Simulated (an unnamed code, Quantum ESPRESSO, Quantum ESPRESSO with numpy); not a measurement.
# Quantum ESPRESSO and the unnamed code on the carriers of Cd2SeS (invented, CuAu-ordered zincblende type), part 3 of 6

Aim: do two plane-wave programs agree on the gap, masses and deformation potentials of Cd2SeS (invented, CuAu-ordered zincblende type)?

Quantum ESPRESSO 7.5 and the unnamed code; DFT PBE, scalar-relativistic, plane waves, GBRV ultrasoft pseudopotentials (the session's first sound run).

So far, gap on the ground-state mesh (eV): step 2 (ground state, Quantum ESPRESSO) 0.684.

## 4. Effective masses, Quantum ESPRESSO

The curvature is taken from levels at small steps around each extremum, in 13 directions and at two step lengths.

Input file bands.in:

```
&CONTROL
  verbosity = 'high'
  calculation = 'bands'
  prefix      = 'x'
  outdir      = './tmp'
  pseudo_dir  = './pseudo'
/
&SYSTEM
  nbnd = 28
  ibrav       = 0
  nat         = 4
  ntyp        = 3
  ecutwfc     = 40.0
  ecutrho     = 240.0
  occupations = 'fixed'
/
&ELECTRONS
  diago_full_acc = .true.
  diago_thr_init = 1.0d-9
  conv_thr         = 1.0d-12
  mixing_beta      = 0.7
  electron_maxstep = 100
/
ATOMIC_SPECIES
 S      32.0600  S.upf
 Se     78.9710  Se.upf
 Cd    112.4140  Cd.upf
CELL_PARAMETERS angstrom
     4.284436244    0.000000000    0.000000000
     0.000000000    4.284436244    0.000000000
     0.000000000    0.000000000    6.058350992
ATOMIC_POSITIONS crystal
 S      0.000000000   0.000000000   0.000000000
 Se     0.500000000   0.500000000   0.500000000
 Cd     0.000000000   0.500000000   0.238029078
 Cd     0.500000000   0.000000000   0.761970922
K_POINTS crystal
 159
   0.000000000  0.000000000  0.000000000 1
   0.005455114  0.000000000  0.000000000 1
   0.000000000  0.005455114  0.000000000 1
   0.000000000  0.000000000  0.007713732 1
   0.003857348  0.003857348  0.000000000 1
   0.003857348 -0.003857348  0.000000000 1
   0.003857348  0.000000000  0.005454432 1
   0.003857348  0.000000000 -0.005454432 1
      [... 151 more points cut here ...]
```

Command:

```
> OMP_NUM_THREADS=1 mpirun -n 4 pw.x -nk 4 -in bands.in > bands.out
```

The program printed:

```text
[banner, memory and clock lines left out]
Program PWSCF v.7.5

     Atomic positions and unit cell read from directory:
     ./tmp/x.save/

     Message from routine setup:
     using ibrav=0 with symmetry is DISCOURAGED, use correct ibrav instead

     G-vector sticks info

     bravais-lattice index     =            0
     lattice parameter (alat)  =       8.0964  a.u.
     unit-cell volume          =     750.4788 (a.u.)^3
     number of atoms/cell      =            4
     number of atomic types    =            3
     number of electrons       =        36.00
     number of Kohn-Sham states=           28
     kinetic-energy cutoff     =      40.0000  Ry
     charge density cutoff     =     240.0000  Ry
     Exchange-correlation= SLA  PW   PBE  PBE
                           (   1   4   3   4   0   0   0)

     celldm(1)=   8.096411  celldm(2)=   0.000000  celldm(3)=   0.000000
     celldm(4)=   0.000000  celldm(5)=   0.000000  celldm(6)=   0.000000

     crystal axes: (cart. coord. in units of alat)
               a(1) = (   1.000000   0.000000   0.000000 )
               a(2) = (   0.000000   1.000000   0.000000 )
               a(3) = (   0.000000   0.000000   1.414037 )

     reciprocal axes: (cart. coord. in units 2 pi/alat)
               b(1) = (  1.000000  0.000000  0.000000 )
               b(2) = (  0.000000  1.000000  0.000000 )
               b(3) = (  0.000000  0.000000  0.707195 )

     PseudoPot. # 1 for S  read from file:
     ./pseudo/S.upf
     Pseudo is Ultrasoft + core correction, Zval =  6.0
     Using radial grid of  907 points,  6 beta functions with:
                l(1) =   0
                l(2) =   0
                l(3) =   1
                l(4) =   1
                l(5) =   2
                l(6) =   2
     Q(r) pseudized with  8 coefficients,  rinner =    1.300   1.300   1.300
                                                       1.300   1.300

     PseudoPot. # 2 for Se read from file:
     ./pseudo/Se.upf
     Pseudo is Ultrasoft + core correction, Zval =  6.0
     Using radial grid of  877 points,  6 beta functions with:
                l(1) =   0
                l(2) =   0
                l(3) =   1
                l(4) =   1
                l(5) =   2
                l(6) =   2
     Q(r) pseudized with  8 coefficients,  rinner =    1.300   1.300   1.300
                                                       1.300   1.300

     PseudoPot. # 3 for Cd read from file:
     ./pseudo/Cd.upf
     Pseudo is Ultrasoft + core correction, Zval = 12.0
     Using radial grid of  889 points,  6 beta functions with:
                l(1) =   0
                l(2) =   0
                l(3) =   1
                l(4) =   1
                l(5) =   2
                l(6) =   2
     Q(r) pseudized with  6 coefficients,  rinner =    1.000   1.000   1.000
                                                       1.000   1.000

     atomic species   valence    mass     pseudopotential
     S                 6.00    32.06000     S ( 1.00)
     Se                6.00    78.97100     Se( 1.00)
     Cd               12.00   112.41400     Cd( 1.00)

      8 Sym. Ops. (no inversion) found

   Cartesian axes

     site n.     atom                  positions (alat units)
         1        S      tau(   1) = (   0.0000000   0.0000000   0.0000000  )
         2        Se     tau(   2) = (   0.5000000   0.5000000   0.7070185  )
         3        Cd     tau(   3) = (   0.0000000   0.5000000   0.3365819  )
         4        Cd     tau(   4) = (   0.5000000   0.0000000   1.0774550  )

   Crystallographic axes

     site n.     atom                  positions (cryst. coord.)
         1        S      tau(   1) = (  0.0000000  0.0000000  0.0000000  )
         2        Se     tau(   2) = (  0.5000000  0.5000000  0.5000000  )
         3        Cd     tau(   3) = (  0.0000000  0.5000000  0.2380291  )
         4        Cd     tau(   4) = (  0.5000000  0.0000000  0.7619709  )

     number of k points=   159
                       cart. coord. in units 2pi/alat
        k(    1) = (   0.0000000   0.0000000   0.0000000), wk =   0.0125786
        k(    2) = (   0.0054551   0.0000000   0.0000000), wk =   0.0125786
        k(    3) = (   0.0000000   0.0054551   0.0000000), wk =   0.0125786
        k(    4) = (   0.0000000   0.0000000   0.0054551), wk =   0.0125786
        k(    5) = (   0.0038573   0.0038573   0.0000000), wk =   0.0125786
        k(    6) = (   0.0038573  -0.0038573   0.0000000), wk =   0.0125786
        [...]

                       cryst. coord.
        k(    1) = (   0.0000000   0.0000000   0.0000000), wk =   0.0125786
        k(    2) = (   0.0054551   0.0000000   0.0000000), wk =   0.0125786
        k(    3) = (   0.0000000   0.0054551   0.0000000), wk =   0.0125786
        k(    4) = (   0.0000000   0.0000000   0.0077137), wk =   0.0125786
        k(    5) = (   0.0038573   0.0038573   0.0000000), wk =   0.0125786
        k(    6) = (   0.0038573  -0.0038573   0.0000000), wk =   0.0125786
        [...]

     Dense  grid:    47029 G-vectors     FFT dimensions: (  40,  40,  60)

     Smooth grid:    25739 G-vectors     FFT dimensions: (  36,  36,  48)

     Check: negative core charge=   -0.000001

     The potential is recalculated from file :
     ./tmp/x.save/charge-density

     negative rho (up, down):  4.399E-02 0.000E+00
     Starting wfcs are   26 randomized atomic wfcs +    2 random wfcs

     Band Structure Calculation
     Davidson diagonalization with overlap

     Computing kpt #:     1  of    40 on this pool

     Computing kpt #:     2  of    40 on this pool

     Computing kpt #:     3  of    40 on this pool

     Computing kpt #:     4  of    40 on this pool

     Computing kpt #:     5  of    40 on this pool

     Computing kpt #:     6  of    40 on this pool

     Computing kpt #:     7  of    40 on this pool

     Computing kpt #:     8  of    40 on this pool

     Computing kpt #:     9  of    40 on this pool

     Computing kpt #:    10  of    40 on this pool

     Computing kpt #:    11  of    40 on this pool

     Computing kpt #:    12  of    40 on this pool

     Computing kpt #:    13  of    40 on this pool

     Computing kpt #:    14  of    40 on this pool

     Computing kpt #:    15  of    40 on this pool

     Computing kpt #:    16  of    40 on this pool

[...]
Computing kpt #:    33  of    40 on this pool

     Computing kpt #:    34  of    40 on this pool

     Computing kpt #:    35  of    40 on this pool

     Computing kpt #:    36  of    40 on this pool

     Computing kpt #:    37  of    40 on this pool

     Computing kpt #:    38  of    40 on this pool

     Computing kpt #:    39  of    40 on this pool

     Computing kpt #:    40  of    40 on this pool

     ethr =  1.00E-09,  avg # of iterations = 40.2

     End of band structure calculation

          k = 0.0000 0.0000 0.0000 (  3227 PWs)   bands (ev):

    -7.3580  -6.8794  -2.7985  -2.7985  -2.7961  -2.6133  -2.5343  -2.5343
    -2.4331  -2.4323  -2.3675  -2.0698   1.0501   3.1116   3.1116   4.8514
     4.8978   4.8978   5.5820   8.2951   8.8284  11.0774  11.0774  11.0833
    13.7883  14.9846  14.9846  15.1386

          k = 0.0055 0.0000 0.0000 (  3227 PWs)   bands (ev):

    -7.3580  -6.8794  -2.7985  -2.7985  -2.7961  -2.6133  -2.5344  -2.5344
    -2.4330  -2.4323  -2.3675  -2.0697   1.0501   3.1110   3.1117   4.8511
     4.8945   4.8977   5.5852   8.2958   8.8289  11.0768  11.0776  11.0837
    13.7878  14.9829  14.9835  15.1399

          k = 0.0000 0.0055 0.0000 (  3227 PWs)   bands (ev):

    -7.3580  -6.8794  -2.7985  -2.7985  -2.7961  -2.6133  -2.5344  -2.5344
    -2.4330  -2.4323  -2.3675  -2.0697   1.0501   3.1110   3.1117   4.8511
     4.8945   4.8977   5.5852   8.2958   8.8289  11.0768  11.0776  11.0837
    13.7878  14.9829  14.9835  15.1399

          k = 0.0000 0.0000 0.0055 (  3227 PWs)   bands (ev):

    -7.3580  -6.8795  -2.7985  -2.7985  -2.7961  -2.6133  -2.5344  -2.5344
    -2.4331  -2.4323  -2.3675  -2.0700   1.0505   3.1118   3.1118   4.8485
     4.8975   4.8975   5.5851   8.2953   8.8285  11.0779  11.0779  11.0824
    13.7875  14.9832  14.9832  15.1399

     [... levels at further points cut ...]
          k = 0.0315-0.5315-0.3851 (  3193 PWs)   bands (ev):

    -7.0272  -6.9605  -2.7181  -2.7119  -2.6913  -2.6904  -2.4122  -2.4079
    -2.4042  -2.4022  -2.1807  -2.1015   0.6644   0.8708   3.8744   4.0917
     4.1764   4.4063   7.4239   7.6296  11.3600  11.4599  11.6187  11.6553
    11.8988  12.4553  15.1358  15.3606

     XML data file, pseudopotentials, collected wavefunctions
```

This step gave:

| Quantity | Value |
| --- | --- |
| gap | 0.6842 eV |
| least direct gap at the extrema | 0.6842 eV |

Principal masses from central differences at 0.008 and 0.03 1/Å; none where several bands meet, where no mass tensor could be fitted or where the gap at the point is too small for a parabola; 0.04 and 0.08 1/Å away from Γ, extrapolated to zero step, since the plane-wave count jumps with k. Band extrema:

```
      band  point  k1   k2   k3  valleys in the zone  degeneracy  E - E_VBM (eV)  direct gap there (eV)  m1 (m_e)  m2 (m_e)  m3 (m_e)  DOS mass of one valley (m_e)  conductivity mass (m_e)  non-parabolicity (1/eV)
conduction      Γ   0    0    0                    1           1          0.6842                 0.6842    0.0774    0.0774    0.0802                        0.0783                   0.0783                      1.4
   valence      Γ   0    0    0                    1           2               0                 0.6842         -         -         -                             -                        -                        -
   valence      R   0  0.5  0.5                    2           1         -0.4557                  2.919     0.227      2.98        18                           2.3                    0.627                        -
```

Cartesian directions of the cell. Directional masses, by row:

```
      band  point  branch from the edge  offset from the edge (eV)  m along 100 (m_e)  m along 010 (m_e)  m along 001 (m_e)  m along 110 (m_e)  m along 101 (m_e)  m along 011 (m_e)  m along 111 (m_e)
conduction      Γ                     1                          0             0.0774             0.0774             0.0802             0.0774             0.0788             0.0788             0.0783
   valence      Γ                     1                          0               3.64               3.64              0.796               0.75               1.31               1.31              0.764
   valence      Γ                     2                          0             0.0741             0.0741              0.796             0.0804               0.14               0.14              0.117
   valence      Γ                     3                     0.0463              0.769              0.769             0.0836               0.77              0.146              0.146              0.198
   valence      R                     1                          0              0.227               2.99                 17              0.422              0.449               5.09              0.628
```

The refined gap is 0.684 eV, within a few meV of the value on the ground-state mesh.

## 5. Transport from the interpolated bands, Quantum ESPRESSO

The bands are interpolated by star functions and summed on a fine mesh. With rigid bands and one relaxation time τ, the Seebeck coefficient is free of τ and the conductivities scale with it.

This step: DFT PBE, scalar-relativistic, plane waves, GBRV ultrasoft pseudopotentials (Quantum ESPRESSO with numpy post-processing).

Numbers from this step:

```yaml
hole_density_of_states_mass_at_300_k: 1.79 m_e, all valleys
electron_density_of_states_mass_at_300_k: 0.0901 m_e, all valleys; rough where light
gap_used: 0.6842 eV
```

Mean of the diagonal. Table of Seebeck coefficient by n-type doping:

```
n-type doping (cm^-3)  300 K (μV/K)  600 K (μV/K)  900 K (μV/K)
               1.0e17             -          -458          -274
               1.0e18             -          -282          -300
               3.0e18             -          -197          -247
               1.0e19             -          -118          -164
               3.0e19             -         -69.9          -103
               1.0e20         -20.3         -40.7         -61.5
               3.0e20         -12.2         -27.5             -
               1.0e21             -             -             -
```

Mean of the diagonal. Seebeck coefficient against p-type doping:

```
p-type doping (cm^-3)  300 K (μV/K)  600 K (μV/K)  900 K (μV/K)
               1.0e17           782           308          -242
               1.0e18           584           680          37.7
               3.0e18           489           595           440
               1.0e19           387           493           526
               3.0e19           297           399           453
               1.0e20           206           299           353
               3.0e20           134           212           262
               1.0e21          70.2           127           170
```

The hot, lightly doped rows show conduction by both carriers. Its onset is set by the gap, which a semilocal level does not get right.

Settings: bands on 14×14×10 points, 1381 star functions (5 a point), sums on 81×81×55; no shift of the gap.

## 6. Deformation potentials, Quantum ESPRESSO

Levels of different cells share no zero. Differences between bands need none; single edges are taken against the potential at the nuclei.

This step gave:

* modulus for uniform scaling (Voigt): 50.2 GPa
* conduction volume potential: -3.574 eV, from the electrostatic potential at the nuclei
* valence volume potential: -1.527 eV, from the electrostatic potential at the nuclei
* longitudinal constants: 77.2, 77.2, 61.8 GPa, along x, y and z of the run's Cartesian frame, ions relaxed
* bulk modulus: 50.2 GPa
* volume deformation potential of the gap: -2.047 eV, dE_gap/dlnV
* pressure coefficient of the gap: 40.8 meV/GPa

Central differences at +-0.01; hydro per unit volume strain; mean over a degenerate set; potential at the nuclei: smooth potential under a Gaussian of 0.2 Å, mean over atoms; neither reference gives absolute potentials; axial rows are left out, since a level close to the edge can cross it under strain. Deformation, by row:

```
strain        band  point  kx (Å⁻¹)  ky (Å⁻¹)  kz (Å⁻¹)  dE/d(strain), from the electrostatic potential at the nuclei (eV)  the same from the deepest semicore band (eV)  lowest branch less the mean (eV)  highest branch less the mean (eV)
 hydro  conduction      Γ         0         0         0                                                             -3.574                                             -                                 -                                  -
 hydro     valence      Γ         0         0         0                                                             -1.527                                             -                                 0                                  0
```

One per cent more volume, by uniform scaling, moves the gap of 0.68 eV by -20 meV.

[end of part 3 of 6]

[Launcher and loader lines and one remark on files are left out of these logs.]

[Logs are printed without paths, hosts, clocks, repeated set-up lines and the standing remarks that a program may print on its own settings, such as how far it seeks lower states.]

[Hosts, paths, dates, database ids (printed as entryN), source tags and the programs' standing remarks are cut or masked in the printed files.]
